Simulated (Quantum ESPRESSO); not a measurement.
# W (Tungsten): electron-phonon coupling

Wanted: the coupling constant λ of W (Tungsten) at ambient pressure.

Main program and level: Quantum ESPRESSO 7.5; DFT PBE, scalar-relativistic, plane waves, PseudoDojo norm-conserving pseudopotentials.

### Step 1. Set-up

The structure is cubic, space group Im-3m (No. 229). Conventional cell: a = 3.165 Å, b = 3.165 Å, c = 3.165 Å, α = 90.00°, β = 90.00°, γ = 90.00°. W has 8 W at 2.74 Å nearest.

### Step 2. A probe with smearing

A cheap run with smearing and empty bands tells whether the crystal has a gap, which decides between fixed occupations and smearing later on.

probe.in reads:

```
&control
   calculation = 'scf'
   prefix = 'x'
   outdir = './tmp'
   pseudo_dir = './pseudo'
   tprnfor = .true.
   tstress = .true.
   verbosity = 'high'
/
&system
   ibrav = 0
   nat = 1
   ntyp = 1
   ecutwfc = 74.0
   occupations = 'smearing'
   smearing = 'gaussian'
   degauss = 0.01
/
&electrons
   conv_thr = 1.0d-07
   mixing_beta = 0.7
   electron_maxstep = 100
/
ATOMIC_SPECIES
 W     183.8400  W.upf
CELL_PARAMETERS angstrom
    -1.582345000    1.582345000    1.582345000
     1.582345000   -1.582345000    1.582345000
     1.582345000    1.582345000   -1.582345000
ATOMIC_POSITIONS crystal
 W      0.000000000   0.000000000   0.000000000
K_POINTS automatic
 8 8 8 0 0 0
```

Launch:

```
$ OMP_NUM_THREADS=1 mpirun -n 4 pw.x -nk 4 -in probe.in > probe.out
```

What it wrote:

```text
[banners, grids, parts of the stress and lines that vanish by symmetry left out]
Program PWSCF v.7.5
     Message from routine setup:
     using ibrav=0 with symmetry is DISCOURAGED, use correct ibrav instead
[...]
kinetic-energy cutoff     =      74.0000  Ry
     charge density cutoff     =     296.0000  Ry
     scf convergence threshold =      1.0E-07
[...]
Exchange-correlation= PBE
                           (   1   4   3   4   0   0   0)
[...]
48 Sym. Ops., with inversion, found
[...]
(     0          1          0      )
                  (     0          0          1      )
[...]
(  0.0000000  1.0000000 -0.0000000 )
                  ( -0.0000000 -0.0000000  1.0000000 )
[...]
(     1          0          0      )
                  (    -1         -1         -1      )
[...]
(  1.0000000 -0.0000000  0.0000000 )
                  ( -0.0000000 -1.0000000 -0.0000000 )
[...]
(    -1          0          0      )
                  (     0          0         -1      )
[...]
( -1.0000000 -0.0000000  0.0000000 )
                  (  0.0000000  1.0000000 -0.0000000 )
[...]
number of k points=    29  Gaussian smearing, width (Ry)=  0.0100
[...]
End of self-consistent calculation
[...]
the Fermi energy is    22.3342 ev
!    total energy              =    -151.70561223 Ry
[...]
convergence has been achieved in   5 iterations
[...]
atom    1 type  1   force =     0.00000000    0.00000000    0.00000000
[...]
Total force =     0.000000     Total SCF correction =     0.000000
[...]
total   stress  (Ry/bohr**3)                   (kbar)     P=       62.82
[...]
XML data file, charge density, pseudopotentials, collected wavefunctions

   JOB DONE.
```

The job ended after 2.1 s (4 MPI ranks of Arm Neoverse V1, shared host).

This step gave:

```
volume per atom   : 15.85 Å³
pressure          : 6.282 GPa
gap on the k-mesh : 0 eV
```

No gap opens on this mesh, so smearing is kept; the start stands at 6.3 GPa.

### Step 3. Relaxing the cell and atoms

The relaxation runs at a cutoff a fifth above that of the response, since stress converges more slowly with the basis than frequencies do. Forces and stress are brought to rest with tight thresholds.

relax.in reads:

```
&control
   calculation = 'vc-relax'
   prefix = 'x'
   outdir = './tmp'
   pseudo_dir = './pseudo'
   tprnfor = .true.
   tstress = .true.
   forc_conv_thr = 2.0d-05
   etot_conv_thr = 1.0d-07
   nstep = 40
/
&system
   ibrav = 0
   nat = 1
   ntyp = 1
   ecutwfc = 89
   occupations = 'smearing'
   smearing = 'mv'
   degauss = 0.02
/
&electrons
   conv_thr = 1.0d-11
   mixing_beta = 0.7
   electron_maxstep = 100
/
&ions
/
&cell
   press_conv_thr = 0.2
/
ATOMIC_SPECIES
 W     183.8400  W.upf
CELL_PARAMETERS angstrom
    -1.582345000    1.582345000    1.582345000
     1.582345000   -1.582345000    1.582345000
     1.582345000    1.582345000   -1.582345000
ATOMIC_POSITIONS crystal
 W      0.000000000   0.000000000   0.000000000
K_POINTS automatic
 16 16 16 0 0 0
```

Launch:

```
$ OMP_NUM_THREADS=1 mpirun -n 4 pw.x -nk 4 -in relax.in > relax.out
```

What it wrote:

```text
[banners, grids, parts of the stress and lines that vanish by symmetry left out]
[banner, memory and clock lines left out]
Program PWSCF v.7.5

[...]
kinetic-energy cutoff     =      89.0000  Ry
     charge density cutoff     =     356.0000  Ry
     scf convergence threshold =      1.0E-11
[...]
energy convergence thresh.=      1.0E-07
     force convergence thresh. =      2.0E-05
     press convergence thresh. =      2.0E-01
     Exchange-correlation= PBE
                           (   1   4   3   4   0   0   0)
[...]
48 Sym. Ops., with inversion, found
[...]
number of k points=   145  Marzari-Vanderbilt smearing, width (Ry)=  0.0200
[...]
End of self-consistent calculation
[...]
the Fermi energy is    22.5769 ev
!    total energy              =    -151.70604957 Ry
[...]
convergence has been achieved in   9 iterations
[...]
atom    1 type  1   force =     0.00000000    0.00000000    0.00000000
     Total force =     0.000000     Total SCF correction =     0.000000
[...]
total   stress  (Ry/bohr**3)                   (kbar)     P=       55.26
[...]
number of bfgs steps    =   0
[...]
CELL_PARAMETERS (angstrom)
[...]
ATOMIC_POSITIONS (crystal)
W                0.0000000000        0.0000000000        0.0000000000
[...]
New effective cutoffs (rho, wfc):  348.85   87.35
[...]
End of self-consistent calculation
[...]
the Fermi energy is    21.8626 ev
!    total energy              =    -151.70627620 Ry
[...]
convergence has been achieved in   6 iterations
[...]
atom    1 type  1   force =     0.00000000    0.00000000    0.00000000
     Total force =     0.000000     Total SCF correction =     0.000000
[...]
total   stress  (Ry/bohr**3)                   (kbar)     P=      -31.18
[...]
number of bfgs steps    =   1
[...]
CELL_PARAMETERS (angstrom)
[...]
ATOMIC_POSITIONS (crystal)
W                0.0000000000        0.0000000000        0.0000000000
[...]
New effective cutoffs (rho, wfc):  351.23   87.94
[...]
End of self-consistent calculation
[...]
the Fermi energy is    22.1209 ev
!    total energy              =    -151.70639918 Ry
[...]
convergence has been achieved in   7 iterations
[...]
atom    1 type  1   force =     0.00000000    0.00000000    0.00000000
     Total force =     0.000000     Total SCF correction =     0.000000
[...]
total   stress  (Ry/bohr**3)                   (kbar)     P=       -0.93
[...]
number of bfgs steps    =   2
[...]
CELL_PARAMETERS (angstrom)
[...]
ATOMIC_POSITIONS (crystal)
W                0.0000000000        0.0000000000        0.0000000000
[...]
New effective cutoffs (rho, wfc):  351.30   87.96
[...]
End of self-consistent calculation
[...]
the Fermi energy is    22.1288 ev
!    total energy              =    -151.70639928 Ry
[...]
convergence has been achieved in   5 iterations
[...]
atom    1 type  1   force =     0.00000000    0.00000000    0.00000000
     Total force =     0.000000     Total SCF correction =     0.000000
[...]
total   stress  (Ry/bohr**3)                   (kbar)     P=        0.02
[...]
number of bfgs steps    =   3
[...]
small trust_radius: resetting bfgs history
[...]
CELL_PARAMETERS (angstrom)
[...]
ATOMIC_POSITIONS (crystal)
W                0.0000000000        0.0000000000        0.0000000000
[...]
New effective cutoffs (rho, wfc):  351.30   87.96
[...]
End of self-consistent calculation
[...]
the Fermi energy is    22.1285 ev
!    total energy              =    -151.70639928 Ry
[...]
convergence has been achieved in   3 iterations
[...]
atom    1 type  1   force =     0.00000000    0.00000000    0.00000000
     Total force =     0.000000     Total SCF correction =     0.000000
[...]
total   stress  (Ry/bohr**3)                   (kbar)     P=       -0.01
[...]
bfgs converged in   5 scf cycles and   4 bfgs steps
[...]
End of BFGS Geometry Optimization
     Final enthalpy           =    -151.7063992804 Ry
     File ./tmp/x.bfgs deleted, as requested
[...]
CELL_PARAMETERS (angstrom)
[...]
ATOMIC_POSITIONS (crystal)
W                0.0000000000        0.0000000000        0.0000000000
[...]
Final scf calculation at the relaxed structure.
[...]
kinetic-energy cutoff     =      89.0000  Ry
     charge density cutoff     =     356.0000  Ry
     scf convergence threshold =      1.0E-13
[...]
press convergence thresh. =      2.0E-01
     Exchange-correlation= PBE
                           (   1   4   3   4   0   0   0)
[...]
48 Sym. Ops., with inversion, found
[...]
number of k points=   145  Marzari-Vanderbilt smearing, width (Ry)=  0.0200
[...]
c_bands:  1 eigenvalues not converged
     c_bands:  1 eigenvalues not converged
     c_bands:  1 eigenvalues not converged
     c_bands:  1 eigenvalues not converged
     c_bands:  1 eigenvalues not converged
[...]
End of self-consistent calculation
[...]
the Fermi energy is    22.1285 ev
!    total energy              =    -151.70640072 Ry
[...]
convergence has been achieved in  10 iterations
[...]
atom    1 type  1   force =     0.00000000    0.00000000    0.00000000
     Total force =     0.000000     Total SCF correction =     0.000000
[...]
total   stress  (Ry/bohr**3)                   (kbar)     P=        0.02
[...]
XML data file, charge density, pseudopotentials, collected wavefunctions
```

The job ended after 40 s (4 MPI ranks).

Relaxation path:

```csv
step,energy less that of the first step (eV),largest force (eV/Å),pressure (GPa),volume (Å³)
1,0.0000,0.0000,5.53,15.85
2,-0.0031,0.0000,-3.12,16.30
3,-0.0048,0.0000,-0.09,16.13
4,-0.0048,0.0000,0.00,16.13
5,-0.0048,0.0000,0.00,16.13
6,-0.0048,0.0000,0.00,16.13
```

```csv
"conventional cell, symmetrised",before,after,change
a (Å),3.165,3.183,+0.6 %
b (Å),3.165,3.183,+0.6 %
c (Å),3.165,3.183,+0.6 %
volume (Å³/atom),15.85,16.13,+1.8 %
```

Final coordinates:

```cif
data_structure
_symmetry_space_group_name_H-M 'P 1'
_symmetry_Int_Tables_number 1
_cell_length_a 2.7568
_cell_length_b 2.7568
_cell_length_c 2.7568
_cell_angle_alpha 109.471
_cell_angle_beta 109.471
_cell_angle_gamma 109.471
_cell_volume 16.13
loop_
_atom_site_label
_atom_site_type_symbol
_atom_site_fract_x
_atom_site_fract_y
_atom_site_fract_z
_atom_site_occupancy
W1 W 0.00000 0.00000 0.00000 1
```

The last row of the table of steps is pw.x's closing run on a basis chosen anew for the final cell, so its energy can jump.

Read from the output:

```yaml
volume_per_atom: 16.13 Å³
pressure: 0.002 GPa
```

The volume changes by +1.8 % from the cell with which this run began.

### Step 4. Self-consistent run for the response

Perturbation theory inherits every error of the wavefunctions, so the threshold is set near the limit of the arithmetic. Smearing stays on, as the first look found no gap above 0.3 eV.

scf.in reads:

```
&control
   calculation = 'scf'
   prefix = 'x'
   outdir = './tmp'
   pseudo_dir = './pseudo'
   tprnfor = .true.
   tstress = .true.
/
&system
   ibrav = 0
   nat = 1
   ntyp = 1
   ecutwfc = 74.0
   occupations = 'smearing'
   smearing = 'mv'
   degauss = 0.02
/
&electrons
   conv_thr = 1.0d-12
   mixing_beta = 0.7
   electron_maxstep = 100
/
ATOMIC_SPECIES
 W     183.8400  W.upf
CELL_PARAMETERS angstrom
    -1.591619737    1.591619737    1.591619737
     1.591619737   -1.591619737    1.591619737
     1.591619737    1.591619737   -1.591619737
ATOMIC_POSITIONS crystal
 W      0.000000000   0.000000000   0.000000000
K_POINTS automatic
 16 16 16 0 0 0
```

Launch:

```
$ OMP_NUM_THREADS=1 mpirun -n 4 pw.x -nk 4 -in scf.in > scf.out
```

What it wrote:

```text
[banners, grids, parts of the stress and lines that vanish by symmetry left out]
[banner, memory and clock lines left out]
Program PWSCF v.7.5

[...]
kinetic-energy cutoff     =      74.0000  Ry
     charge density cutoff     =     296.0000  Ry
     scf convergence threshold =      1.0E-12
[...]
Exchange-correlation= PBE
                           (   1   4   3   4   0   0   0)
[...]
48 Sym. Ops., with inversion, found
[...]
number of k points=   145  Marzari-Vanderbilt smearing, width (Ry)=  0.0200
[...]
End of self-consistent calculation
[...]
the Fermi energy is    22.1289 ev
!    total energy              =    -151.70630854 Ry
[...]
convergence has been achieved in  10 iterations
[...]
atom    1 type  1   force =     0.00000000    0.00000000    0.00000000
     Total force =     0.000000     Total SCF correction =     0.000000
[...]
total   stress  (Ry/bohr**3)                   (kbar)     P=       -0.28
[...]
XML data file, charge density, pseudopotentials, collected wavefunctions
```

The job ended after 11 s (4 MPI ranks).

This step gave:

```
pressure : -0.02800 GPa
```

The cell stands at -0.028 GPa, close enough for phonons.

### Step 5. Levels on a dense mesh

The coupling is a sum over pairs of states at the Fermi level and needs a much denser mesh than the density does.

scf_fit.in, as its differences from scf.in of step 4:

```diff
@@ -16,5 +16,6 @@
    degauss = 0.02
+   la2F = .true.
 /
 &electrons
-   conv_thr = 1.0d-12
+   conv_thr = 1.0d-10
    mixing_beta = 0.7
@@ -31,2 +32,2 @@
 K_POINTS automatic
- 16 16 16 0 0 0
+ 48 48 48 0 0 0
```

Launch:

```
$ OMP_NUM_THREADS=1 mpirun -n 4 pw.x -nk 4 -in scf_fit.in > scf_fit.out
```

What it wrote:

```text
[banners, grids, parts of the stress and lines that vanish by symmetry left out]
[banner, memory and clock lines left out]
Program PWSCF v.7.5

[...]
kinetic-energy cutoff     =      74.0000  Ry
     charge density cutoff     =     296.0000  Ry
     scf convergence threshold =      1.0E-10
[...]
Exchange-correlation= PBE
                           (   1   4   3   4   0   0   0)
[...]
48 Sym. Ops., with inversion, found
[...]
number of k points=  2769  Marzari-Vanderbilt smearing, width (Ry)=  0.0200
[...]
End of self-consistent calculation
[...]
the Fermi energy is    22.1222 ev
!    total energy              =    -151.70601109 Ry
[...]
convergence has been achieved in   8 iterations
[...]
atom    1 type  1   force =     0.00000000    0.00000000    0.00000000
     Total force =     0.000000     Total SCF correction =     0.000000
[...]
total   stress  (Ry/bohr**3)                   (kbar)     P=        1.72
[...]
XML data file, charge density, pseudopotentials, collected wavefunctions
```

It took 2.5 min on 4 MPI ranks; 10 min of CPU time.

Read from the output:

```yaml
pressure: 0.1720 GPa
```

### Step 6. Ground state

The run on the dense mesh left its levels for the electron-phonon sums; ph.x needs the ground state on the coarse mesh, so pw.x runs once more in the same folder.

scf.in is that of step 4.

Launch:

```
$ OMP_NUM_THREADS=1 mpirun -n 4 pw.x -nk 4 -in scf.in > scf.out
```

What it wrote:

```text
[banners, grids, parts of the stress and lines that vanish by symmetry left out]
[banner, memory and clock lines left out]
Program PWSCF v.7.5

[...]
kinetic-energy cutoff     =      74.0000  Ry
     charge density cutoff     =     296.0000  Ry
     scf convergence threshold =      1.0E-12
[...]
Exchange-correlation= PBE
                           (   1   4   3   4   0   0   0)
[...]
48 Sym. Ops., with inversion, found
[...]
number of k points=   145  Marzari-Vanderbilt smearing, width (Ry)=  0.0200
[...]
End of self-consistent calculation
[...]
the Fermi energy is    22.1289 ev
!    total energy              =    -151.70630854 Ry
[...]
convergence has been achieved in  10 iterations
[...]
atom    1 type  1   force =     0.00000000    0.00000000    0.00000000
     Total force =     0.000000     Total SCF correction =     0.000000
[...]
total   stress  (Ry/bohr**3)                   (kbar)     P=       -0.28
[...]
XML data file, charge density, pseudopotentials, collected wavefunctions
```

Run time: 11 s. Hardware: 4 MPI ranks.

Read from the output:

| Item | Value |
| --- | --- |
| pressure | -0.02800 GPa |

(Part 1 of 3 ends here.)

[Host names and launcher messages were left out of these logs when they were recorded.]

[Logs are printed without paths, hosts, clocks, repeated set-up lines and the standing remarks that a program may print on its own settings, such as how far it seeks lower states.]

[Hosts, paths, dates, database ids (printed as entryN), source tags and the programs' standing remarks are cut or masked in the printed files.]
